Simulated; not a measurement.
# Quasiparticle gap of PbO (honeycomb monolayer)

How far does one-shot GW move the HSE06 gap of PbO (honeycomb monolayer)?

Main program and level: unnamed code; HSE06, then G0W0 on it, plane waves, PAW.

In doubt: masses and optical values from hybrid runs of this build are listed as unsure (step 3), which bears on the screening that GW takes from such a start.

**1. The starting structure**

The cell holds 2 atoms: 1 Pb and 1 O. Its edges and angles: a = 3.617 Å, b = 3.617 Å, c = 25.000 Å, α = 90.0°, β = 90.0°, γ = 120.0°. Vacuum lies along c.

The structure was relaxed with PBE. The runs that relaxed it are not among those shown. Spin-orbit coupling is left out unless a step names it. The default PAW set here is soft_2. Its files were made with PBE. The Coulomb interaction is cut off across the vacuum.

**2. HSE06 levels on the mesh and at the corners of the zone**

The screened hybrid is the usual rung above semilocal functionals: a quarter of exact exchange, cut off beyond a few ångström.

This step: DFT, HSE06, plane waves, PAW.

input.yaml reads:

```yaml
crystal:
  lattice:
    - [3.616875005, 0.0, 0.0]
    - [-1.8084375025, 3.1323056367, 0.0]
    - [0.0, 0.0, 25.0]
  atoms:
    - { symbol: Pb, position: [0.3333333333, 0.6666666667, 0.4816239087] }
    - { symbol: O, position: [0.6666666667, 0.3333333333, 0.5183760913] }
  periodic: [true, true, false]
kpoints:
  mp_grid: { grid: [6, 6, 1] }
  band_path:
    path:
      - [0.0, 0.0, 0.0]
      - [0.5, 0.0, 0.0]
      - [0.3333333333, 0.3333333333, 0.0]
      - [0.2, 0.2, 0.0]
    npoints: 1
hamiltonian:
  xc: hse06
scf:
  occupations: { method: fixed }
  n_extra_bands: 4
  convergence: { dr2_threshold: 1.0e-10 }
output:
  eigenvalues: true
```

On the command line:

```
dft run input.yaml --threads 4 --pin off --max-ram 13824MiB --backend cpu --events-out ev --progress --plain --runs-dir out
```

Numbers of over 12 decimals in the logs are rounded to 6 here.

The program printed:

```text
scf.n_extra_bands = 4 over 10 filled bands (N_el = 20.0): the run solves 14 bands
Engine: dft, aarch64-unknown-linux-gnu
Pseudopotentials: kind: paw
Pseudopotential: Pb, paw, valence charge 14, recommended cutoff 420 eV (normal), Pb.paw
Pseudopotential: O, paw, valence charge 6, recommended cutoff 420 eV (normal), O.paw
Functional definition: HSE06
  parameter a = 0.25
  parameter omega = 0.11/bohr
  exchange = pbe_x - a*pbe_x_sr(omega) + a*exact_x_sr(omega)
  correlation = pbe_c
davidson cushion auto → on  (no smearing: the cushion is to keep the highest requested band from converging to the state above it; pin scf.eigensolver.cushion to override)
Crystal: 2 atoms, lattice volume = 283.229 Å³
Basis set: ecut = 420 eV, 5507 PW (Γ)
Bands: 14, of which v1, the nominal top of the filled ones, is band 10 counted from 1 (9 counted from 0)
Symmetry: 6 space group operations
Space group: P3m1 (ITA 156), of the structure as read, at distance tolerance 6.6e-5 Å
k-points: 7 of 36 (time reversal used)
Non-local potential: Pb, projectors of the file, l = 0: 2, l = 1: 2, l = 2: 2, l = 3: 2
Non-local potential: O, projectors of the file, l = 0: 2, l = 1: 2, l = 2: 1
PAW form: soft (Blöchl's): semilocal exchange-correlation on the pseudo side does not see the compensation charge
PAW frozen core: Pb, regenerated for the run's functional, and the local potential with it (the file was generated under x = pbe(κ = 0.804, μ = 0.219515), c = pbe(β = 0.066725))
PAW frozen core: O, regenerated for the run's functional, and the local potential with it (the file was generated under x = pbe(κ = 0.804, μ = 0.219515), c = pbe(β = 0.066725))
PAW one-centre angular grid: Pb, 590 points (default); XC on 64 Gauss nodes
PAW one-centre angular grid: O, 110 points (default); XC on 96 Gauss nodes
Initial density: superposition of atomic densities (neutral atoms: chi_scale 0, normalization atom), corrected by the library's trained network
Initial wavefunctions: pseudopotential atomic-orbital guess
Functional: x = pbe(κ = 0.804, μ = 0.219515), c = pbe(β = 0.066725), warm-up for x = pbe(κ = 0.804, μ = 0.219515) + 0.25 (exact − pbe) at short range (hse, ω = 0.207870 Å⁻¹), c = pbe(β = 0.066725); HSE06 as pw.x's `hse` composes it (authors' and Libxc's form: `xc: wpbeh`)
SCF iter   1: F=—  HF=-12472.900459 eV  |F-HF|=—  |Δ(HF+E_count)|=         —  Δρ=2.06e-3  dr2=1.84e-2  ethr=1.77e-3  ⟨swp⟩=16.3  Hψ=585  notcnv=0
preconditioner: auto → none  [insulator: Δε(μ)=1.833 eV  Ē_g=15.720 eV  n_scr=12 (ndim 8)  ℏωp=9.9 eV  f_vac=0.801]
SCF iter   2: F=—  HF=-12472.908417 eV  |F-HF|=—  |Δ(HF+E_count)|=   7.96e-3  Δρ=3.14e-3  dr2=6.30e-2  ethr=9.19e-5  ⟨swp⟩=5.9  Hψ=341  notcnv=0  defer=3
SCF iter   3: F=—  HF=-12472.900028 eV  |F-HF|=—  |Δ(HF+E_count)|=   8.39e-3  Δρ=1.01e-3  dr2=3.43e-3  ethr=9.19e-5  ⟨swp⟩=3.9  Hψ=278  notcnv=0  defer=1
iter 4 solved again at ethr=1.04e-6 eV; its pass at ethr=1.72e-5 eV (dr2=2.09e-4 eV) is discarded
SCF iter   4: F=-12472.899908 eV  HF=-12472.899967 eV  |F-HF|=5.96e-5  |Δ(HF+E_count)|=   6.08e-5  Δρ=2.48e-4  dr2=2.35e-4  ethr=1.04e-6  ⟨swp⟩=4.1  Hψ=547  notcnv=0  defer=5
SCF 1 stopped early in 4 iterations: F = -12472.899908 eV  dr2 = 2.35e-4
  greatest PAW one-centre occupation: 0.980 electrons in one spin orbital (limit 2), on the Pb atom at site 0 (counted from 0), in its partial waves of l = 2
Initial density: handed on by an earlier stage of this run
Initial wavefunctions: those handed on with the density
Functional: x = pbe(κ = 0.804, μ = 0.219515) + 0.25 (exact − pbe) at short range (hse, ω = 0.207870 Å⁻¹), c = pbe(β = 0.066725); HSE06 as pw.x's `hse` composes it (authors' and Libxc's form: `xc: wpbeh`)
Exchange kernel: α = 0.2500, screened, ω = 0.2079 Å⁻¹, Wigner–Seitz truncation, v(0) = 1046.3106 eV·Å³, q-mesh 6×6×1, nearest image of the exchange supercell L = 21.70 Å, pair-density grid 18×18×120, without the augmentation charges, whose exchange is taken in its separable form by FFT convolution over the k-point mesh (sized by the pseudopotential files, 24×24×180 at the most)
Frozen-core exchange: fock
SCF iter   1: F=—  HF=-12476.038052 eV  |F-HF|=—  |Δ(HF+E_count)|=         —  Δρ=3.76e-3  dr2=7.32e-2  ethr=1.18e-5  ⟨swp⟩=11.3  Hψ=561  notcnv=0
preconditioner: auto → none  [insulator: Δε(μ)=2.739 eV  Ē_g=17.643 eV  n_scr=12 (ndim 8)  ℏωp=9.9 eV  f_vac=0.803]
SCF iter   2: F=—  HF=-12476.045456 eV  |F-HF|=—  |Δ(HF+E_count)|=   7.40e-3  Δρ=5.62e-3  dr2=1.43e-1  ethr=1.18e-5  ⟨swp⟩=7.0  Hψ=478  notcnv=0  defer=6
SCF iter   3: F=—  HF=-12476.022491 eV  |F-HF|=—  |Δ(HF+E_count)|=   2.30e-2  Δρ=1.50e-3  dr2=4.08e-3  ethr=1.18e-5  ⟨swp⟩=5.3  Hψ=411  notcnv=0  defer=1
SCF iter   4: F=—  HF=-12476.029757 eV  |F-HF|=—  |Δ(HF+E_count)|=   7.27e-3  Δρ=5.46e-4  dr2=8.94e-4  ethr=1.18e-5  ⟨swp⟩=4.4  Hψ=295  notcnv=0  defer=1
SCF iter   5: F=—  HF=-12476.029537 eV  |F-HF|=—  |Δ(HF+E_count)|=   2.21e-4  Δρ=9.76e-5  dr2=2.84e-5  ethr=3.88e-6  ⟨swp⟩=4.3  Hψ=275  notcnv=0  defer=6
SCF iter   6: F=—  HF=-12476.029633 eV  |F-HF|=—  |Δ(HF+E_count)|=   9.68e-5  Δρ=9.04e-5  dr2=1.88e-5  ethr=6.94e-8  ⟨swp⟩=5.0  Hψ=422  notcnv=0  defer=3
SCF iter   7: F=-12476.029630 eV  HF=-12476.029630 eV  |F-HF|=2.01e-7  |Δ(HF+E_count)|=   3.28e-6  Δρ=2.57e-5  dr2=1.99e-6  ethr=6.94e-8  ⟨swp⟩=3.1  Hψ=238  notcnv=0  defer=4
SCF 2 stopped early in 7 iterations: F = -12476.029630 eV  dr2 = 1.99e-6
  greatest PAW one-centre occupation: 0.981 electrons in one spin orbital (limit 2), on the Pb atom at site 0 (counted from 0), in its partial waves of l = 2
hybrid outer 1: dexx = +9.231e-3 eV, tail = 1.87e-5 eV
Exchange kernel: α = 0.2500, screened, ω = 0.2079 Å⁻¹, Wigner–Seitz truncation, v(0) = 1046.3106 eV·Å³, q-mesh 6×6×1, nearest image of the exchange supercell L = 21.70 Å, pair-density grid 18×18×120, without the augmentation charges, whose exchange is taken in its separable form by FFT convolution over the k-point mesh (sized by the pseudopotential files, 24×24×180 at the most)
Frozen-core exchange: fock
SCF iter   1: F=—  HF=-12476.029516 eV  |F-HF|=—  |Δ(HF+E_count)|=         —  Δρ=1.17e-5  dr2=6.02e-7  ethr=4.67e-7  ⟨swp⟩=2.4  Hψ=228  notcnv=0
preconditioner: auto → none  [insulator: Δε(μ)=2.646 eV  Ē_g=17.557 eV  n_scr=12 (ndim 8)  ℏωp=9.9 eV  f_vac=0.804]
iter 2 solved again at ethr=1.72e-10 eV; its pass at ethr=2.80e-9 eV (dr2=3.45e-8 eV) is discarded
SCF iter   2: F=—  HF=-12476.029516 eV  |F-HF|=—  |Δ(HF+E_count)|=   4.01e-7  Δρ=6.03e-6  dr2=7.43e-8  ethr=1.72e-10  ⟨swp⟩=3.4  Hψ=681  notcnv=0  defer=17
SCF iter   3: F=—  HF=-12476.029516 eV  |F-HF|=—  |Δ(HF+E_count)|=   2.42e-7  Δρ=3.00e-6  dr2=2.57e-8  ethr=1.72e-10  ⟨swp⟩=5.6  Hψ=396  notcnv=0  defer=1
SCF iter   4: F=—  HF=-12476.029516 eV  |F-HF|=—  |Δ(HF+E_count)|=   2.26e-9  Δρ=5.90e-7  dr2=8.29e-10  ethr=1.14e-10  ⟨swp⟩=4.0  Hψ=256  notcnv=0
SCF iter   5: F=—  HF=-12476.029516 eV  |F-HF|=—  |Δ(HF+E_count)|=   3.39e-9  Δρ=4.31e-7  dr2=7.46e-10  ethr=2.25e-12  ⟨swp⟩=6.0  Hψ=428  notcnv=0  defer=3
SCF iter   6: F=-12476.029516 eV  HF=-12476.029516 eV  |F-HF|=1.09e-11  |Δ(HF+E_count)|=  1.46e-10  Δρ=6.81e-8  dr2=1.37e-11  ethr=2.25e-12  ⟨swp⟩=4.1  Hψ=275  notcnv=0  defer=2
SCF 3 converged in 6 iterations: F = -12476.029516 eV  dr2 = 1.37e-11
hybrid outer 2: dexx = +2.473e-7 eV, tail = 5.61e-9 eV, Δε = 2.76e-3 eV (about 6.03e-5 eV left of the loop's levels)
NSCF: frozen V_eff on 4 k-points
hybrid SCF converged: 2 outer / 13 inner (+4 warm-up), last move |dexx| = 2.47e-7 eV, tail = 5.61e-9 eV
Stability not checked: this state was not tested for a lower state beside it, because the functional holds exact exchange (a hybrid, or Hartree-Fock), whose exchange loop this test does not read (fock_operator; see scf.lower_state_search)
Free energy (F): -12476.029516 eV
Frozen-core exchange: fock
Harris-Foulkes:  -12476.029516 eV  (|F-HF|=1.09e-11)
Internal energy: -12476.029516 eV  (E = F + TS)
E sigma→0 (E₀):  -12476.029516 eV
Fermi energy:    -6.498029 eV
--- Per-component energies (eV) ---
  E_band       = -358.961854
  E_kinetic    = 462.019849
  E_local      = -18950.233793  (includes V_loc(G=0)·N_el)
  E_nonlocal   = 397.600343
  E_hartree    = 9182.757076
  E_xc         = -233.759310
  E_vxc        = -179.187368  (∫ρ·V_xc dr)
  E_exx        = -50.295310  (= α·E_x^exact, valence–valence)
  E_paw        = -10577.958518  (= ΣΔE_a)
  E_vpaw       = -354.086798  (= ΣTr[D̂ρ^β])
  E_aug_tail   = 0.002366  (compensation charges beyond the density's cutoff)
  E_ewald      = 7293.533528
  E_core_change = 0.304252  (= ΣΔE_core)
  E_smearing   = -0.000000  (= −TS)
  E_closure    = 0.000000  (closes the sum)
  Σ components = -12476.029516   (vs F -12476.029516, Δ=0.00e0)
--- Band table (eV; the first three rows and the last of 7) ---
  k-point 0: bands = [... 6 lower, -13.3609, -8.0046, -8.0046, -7.1613, -3.8513, -1.3721, -0.4223, 1.0055]
  k-point 1: bands = [... 6 lower, -13.3468, -8.7357, -8.2280, -6.7897, -3.0936, -0.9420, -0.0539, 0.4892]
  k-point 2: bands = [... 6 lower, -13.5642, -9.1733, -8.6629, -6.6040, -2.4829, -1.0747, 0.3833, 1.2682]
  k-point 6: bands = [... 6 lower, -13.7065, -10.1574, -8.4668, -6.4980, -1.8172, -0.8801, 0.2770, 2.9906]
  the weakly bound empty levels are not read free of the cell's end (exact_exchange)
```

The job ended after 61 s (4 threads of Arm Neoverse V1, shared host; peak memory 1.6 GiB).

In the SCF lines HF is the Harris–Foulkes energy and dr2 the Hartree energy of the density residual, in eV; the loop may stop once dr2 is under the threshold and the program's other checks hold. Hψ counts applications of the Hamiltonian.

This step gave:

* gap: 2.647 eV
* valence top at: K
* conduction bottom at: Γ
* least direct gap: 3.310 eV
* cell height: 25 Å
* thickness between outer atoms: 0.9188 Å
* ionisation potential (top face): 7.917 eV
* electron affinity (top face): 5.271 eV
* exact-exchange fraction: 0.25

The gap is indirect, with the least direct gap 0.66 eV higher.

**3. One-shot GW**

G0W0 replaces the xc potential by the self-energy, built once from these orbitals. Only a window of levels is corrected, while the sums run over the empty bands that the input names.

This step: G0W0 on HSE06, plane waves, PAW.

input.yaml, the sections that differ from step 2:

```yaml
kpoints:
  mp_grid: { grid: [6, 6, 1] }
scf:
  occupations: { method: fixed }
gw:
  n_empty_bands: 175
  ecut_chi: 42.0
  qp_bands: [v2, c2]
  qp_kpoints: band_edges
  screening: { model: contour_deformation }
# crystal, hamiltonian: as in step 2
# output: removed
```

The program printed:

```text
[...]
Crystal: 2 atoms, lattice volume = 283.229 Å³
Basis set: ecut = 420 eV, 5507 PW (Γ)
Bands: 14, of which v1, the nominal top of the filled ones, is band 10 counted from 1 (9 counted from 0)
Symmetry: 6 space group operations
[...]
k-points: 7 of 36 (time reversal used)
[...]
SCF iter   1: F=—  HF=-12472.900459 eV  |F-HF|=—  |Δ(HF+E_count)|=         —  Δρ=2.06e-3  dr2=1.84e-2  ethr=1.77e-3  ⟨swp⟩=16.3  Hψ=585  notcnv=0
[...]
SCF iter   4: F=-12472.899908 eV  HF=-12472.899967 eV  |F-HF|=5.96e-5  |Δ(HF+E_count)|=   6.08e-5  Δρ=2.48e-4  dr2=2.35e-4  ethr=1.04e-6  ⟨swp⟩=4.1  Hψ=547  notcnv=0  defer=5
SCF 1 stopped early in 4 iterations: F = -12472.899908 eV  dr2 = 2.35e-4
[...]
Frozen-core exchange: fock
SCF iter   1: F=—  HF=-12476.038058 eV  |F-HF|=—  |Δ(HF+E_count)|=         —  Δρ=3.76e-3  dr2=7.32e-2  ethr=1.18e-5  ⟨swp⟩=11.3  Hψ=560  notcnv=0
[...]
SCF iter   7: F=-12476.029630 eV  HF=-12476.029630 eV  |F-HF|=2.08e-7  |Δ(HF+E_count)|=   3.31e-6  Δρ=2.61e-5  dr2=2.03e-6  ethr=7.05e-8  ⟨swp⟩=3.1  Hψ=238  notcnv=0  defer=4
SCF 2 stopped early in 7 iterations: F = -12476.029630 eV  dr2 = 2.03e-6
[...]
hybrid outer 1: dexx = +9.230e-3 eV, tail = 1.87e-5 eV
[...]
Frozen-core exchange: fock
SCF iter   1: F=—  HF=-12476.029516 eV  |F-HF|=—  |Δ(HF+E_count)|=         —  Δρ=1.17e-5  dr2=5.98e-7  ethr=4.68e-7  ⟨swp⟩=2.4  Hψ=229  notcnv=0
[...]
SCF iter   2: F=-12476.029516 eV  HF=-12476.029516 eV  |F-HF|=4.68e-9  |Δ(HF+E_count)|=   3.94e-7  Δρ=6.01e-6  dr2=7.39e-8  ethr=1.71e-10  ⟨swp⟩=3.4  Hψ=674  notcnv=0  defer=15
SCF 3 converged in 2 iterations: F = -12476.029516 eV  dr2 = 7.39e-8
[...]
NSCF: frozen V_eff on 7 k-points
Exchange-term sweep: 0 of 7 (spin, k) points
Exchange-term sweep: 1 of 7 (spin, k) points
Exchange-term sweep: 2 of 7 (spin, k) points
Exchange-term sweep: 3 of 7 (spin, k) points
Exchange-term sweep: 4 of 7 (spin, k) points
Exchange-term sweep: 5 of 7 (spin, k) points
Exchange-term sweep: 6 of 7 (spin, k) points
Exchange-term sweep: 7 of 7 (spin, k) points
G₀W₀ screening: q 1/7
[... further progress lines ...]
[...]
Free energy (F): -12476.029516 eV
Frozen-core exchange: fock
[...]
Internal energy: -12476.029516 eV  (E = F + TS)
E sigma→0 (E₀):  -12476.029516 eV
Fermi energy:    -6.498044 eV
[...]
--- Band table (eV; the first three rows and the last of 7) ---
  k-point 0: bands = [... 6 lower, -13.3609, -8.0046, -8.0046, -7.1612, -3.8514, -1.3719]
  k-point 1: bands = [... 6 lower, -13.3468, -8.7356, -8.2279, -6.7897, -3.0937, -0.9418]
  k-point 2: bands = [... 6 lower, -13.5642, -9.1733, -8.6629, -6.6040, -2.4830, -1.0748]
  k-point 6: bands = [... 6 lower, -13.7065, -10.1574, -8.4667, -6.4980, -1.8173, -0.8802]
  the weakly bound empty levels are not read free of the cell's end (exact_exchange)
  guard bands above this table: 2 of the run's 14 bands. The solve was not asked for them (output.publish_guard_bands: true or output.eigenvalues: true publishes all)
--- G₀W₀: contour deformation, 6 samples at zero and on the imaginary axis and 3 off it, 36 q-points, 175 empty bands' worth ---
  eigenvalues of the whole cell's RPA ε∞ on this k-mesh (on a slab, of 1 + 4πα/V) = 1.1079, 1.6387, 1.6387; static W/v taken at q = 0 is 0.748751
  gw.qp_kpoints: band_edges: 7 of 7 stored k-points solved, in 1 pass; an edge of the gap read off the rows below is read off those points alone
    ik  band        ε_KS         Σx   Σc(E_QP)       V_xc       Z   E_QP_lin       E_QP  E_QP is
     0     9     -8.0046   -25.0335     3.8371   -21.3662  0.7353    -7.8354    -7.8347  root
     0    10     -7.1612   -23.2383     3.7221   -19.4543  0.7369    -7.2232    -7.2231  root
     0    11     -3.8514    -5.5768    -2.1552    -8.4755  0.8444    -3.0998    -3.1079  root
     0    12     -1.3719    -0.8189    -0.6568    -1.6091  0.9371    -1.2383    -1.2385  root
     1     9     -8.2279   -24.7005     3.8440   -21.0059  0.7323    -8.0791    -8.0785  root
     1    10     -6.7897   -23.2375     3.4874   -19.7098  0.7460    -6.8300    -6.8299  root
     1    11     -3.0937    -6.2543    -2.1462    -9.2310  0.8365    -2.2514    -2.2632  root
     1    12     -0.9418    -1.0073    -0.7257    -1.8954  0.9321    -0.7791    -0.7794  root
     2     9     -8.6629   -24.0631     3.8652   -20.3152  0.7244    -8.5459    -8.5455  root
     2    10     -6.6040   -22.2301     2.9948   -19.1323  0.7587    -6.7071    -6.7068  root
     2    11     -2.4830    -7.5277    -2.4384   -10.9159  0.8270    -1.5170    -1.5333  root
     2    12     -1.0748    -6.7383    -2.2869    -9.9084  0.8120    -0.1718    -0.1917  root
     3     9     -8.8752   -23.7540     3.8789   -19.9809  0.7184    -8.7699    -8.7694  root
     3    10     -6.6711   -21.0203     2.5201   -18.3052  0.7698    -6.8668    -6.8660  root
     3    11     -3.1534    -8.6657    -2.0927   -11.7369  0.8220    -2.1606    -2.1749  root
     3    12     -0.2232    -7.4878    -2.6566   -11.1428  0.7953     0.7917     0.7754  root
     4     9     -8.7768   -23.6852     3.8437   -19.9100  0.7208    -8.7085    -8.7082  root
     4    10     -6.5856   -22.5129     3.1208   -19.3142  0.7558    -6.6635    -6.6633  root
     4    11     -2.0156    -6.9205    -2.2091   -10.0413  0.8230    -1.0853    -1.1039  root
     4    12     -1.0035    -8.2347    -2.7271   -11.9922  0.8062     0.0545     0.0269  root
     5     9     -8.7065   -23.3342     4.1800   -19.1720  0.7026    -8.6887    -8.6887  root
     5    10     -6.5540   -21.0244     2.4734   -18.3768  0.7716    -6.7287    -6.7282  root
     5    11     -2.3876    -8.9936    -2.2155   -12.2371  0.8137    -1.3403    -1.3597  root
     5    12     -0.3326    -7.4856    -2.6310   -11.1083  0.8096     0.7009     0.6591  root
     6     9     -8.4667   -24.1155     4.4580   -19.7124  0.7006    -8.4119    -8.4117  root
     6    10     -6.4980   -20.1017     2.0518   -17.8248  0.7824    -6.7240    -6.7231  root
     6    11     -1.8173    -9.0711    -2.3681   -12.4575  0.8014    -0.7747    -0.7990  root
     6    12     -0.8802    -7.7258    -2.5236   -11.1894  0.8011     0.0839     0.0599  root
```

Wall time 2.7 min (4 threads); peak memory 1.6 GiB.

Numbers from this step:

```
bands summed                                 : 185
plane waves in the screening matrix          : 153
q-points in the mesh                         : 36
G0W0 gap on the mesh                         : 3.555 eV
k of the valence top                         : 0.1667, 0.1667, 0
k of the conduction bottom                   : 0, 0, 0
starting gap on the mesh                     : 2.647 eV
Z at the valence top                         : 0.7558
Z at the conduction bottom                   : 0.8444
least direct G0W0 gap on the computed points : 4.115 eV
```

The gap on the mesh goes from 2.65 eV to 3.56 eV, a correction of +0.91 eV, though a band edge has moved to another state.

Limits: finite bands, cutoff and mesh; coarse mesh for a sheet; no spin-orbit coupling. v1 is the top filled band, c1 the lowest empty one. The levels before and after the correction (eV, zero at the valence-band top of each column):

|  | conduction bottom | valence top |
| --- | --- | --- |
| HSE06 | 2.65 | 0.00 |
| G0W0 | 3.56 | 0.00 |

```csv
,level,occupation,energy (eV)
HSE06,Γ v2,2,-1.507
HSE06,Γ v1,2,-0.663
HSE06,Γ c1,0,2.647
HSE06,Γ c2,0,5.126
HSE06,(0.167 0.167 0) v2,2,-2.279
HSE06,(0.167 0.167 0) v1,2,-0.088
HSE06,(0.167 0.167 0) c1,0,4.482
HSE06,(0.167 0.167 0) c2,0,5.495
G0W0,Γ v2,2,-1.171
G0W0,Γ v1,2,-0.560
G0W0,Γ c1,0,3.555
G0W0,Γ c2,0,5.425
G0W0,(0.167 0.167 0) v2,2,-2.045
G0W0,(0.167 0.167 0) v1,2,0.000
G0W0,(0.167 0.167 0) c1,0,5.559
G0W0,(0.167 0.167 0) c2,0,6.690
```

The parts of the quasiparticle energy at the two band edges (eV; QP = start + Σx + Σc − Vxc):

```
 run               edge  start      Σx     Σc     Vxc     Z     QP
G0W0        valence top  -6.59  -22.51   3.12  -19.31  0.76  -6.66
G0W0  conduction bottom  -3.85   -5.58  -2.16   -8.48  0.84  -3.11
```

For a hybrid start, Vxc holds its share of exact exchange. Where G0W0 reorders the edges (G0W0), the two states listed lie further apart at the start than the starting gap.

**4. What came out**

```json
{
  "HSE06 gap": "2.65 eV, indirect",
  "G0W0 gap on the mesh": "3.56 eV, from k = (0.167, 0.167, 0.000) to k = Γ",
  "GW settings": "6×6×1 mesh, 175 empty bands, screening to 42 eV",
  "known limits": "not at the basis limit; coarse mesh for a sheet; no spin-orbit coupling"
}
```

What this shows: The correction moves the gap on the mesh from 2.65 eV to 3.56 eV (+0.91 eV). The two states that bound the G0W0 gap shift by −0.08 and +0.74 eV on the run's own scale; in a sheet such absolute shifts are far from their band limit. G0W0 reorders the edges: its gap runs from (0.167, 0.167, 0.000) to Γ, states that lie 2.73 eV apart in HSE06. Like for like they move by +0.82 eV; the correction varies over the zone, so a rigid shift is only rough here. Z is 0.76 and 0.84 at the edges, as usual for well-defined quasiparticles. The GW step took 2.7 min, about 2.7 times the 61 s of the HSE06 step. Bands and cutoff are finite, so the gap is not at the basis limit. The miss can reach some tenths of an eV and take either sign; the mesh is an error of its own. The mesh in the plane is coarse for a sheet; gap and any exciton binding can still move on denser ones. The many-body steps are scalar-relativistic: spin-orbit coupling is not in them.

[Paths, hosts, dates, memory and timing lines, banners, echoed tables and standing remarks are left out of the program output.]

[Logs are printed without paths, hosts, clocks, repeated set-up lines and the standing remarks that a program may print on its own settings, such as how far it seeks lower states.]

[Runs of the session that timed out or met a known fault of the program may be left out.]

[Cells called generated may have been cut or substituted from an entry of the Crystallography Open Database or the Materials Project.]

[Hosts, paths, dates, database ids (printed as entryN), source tags and the programs' standing remarks are cut or masked in the printed files.]
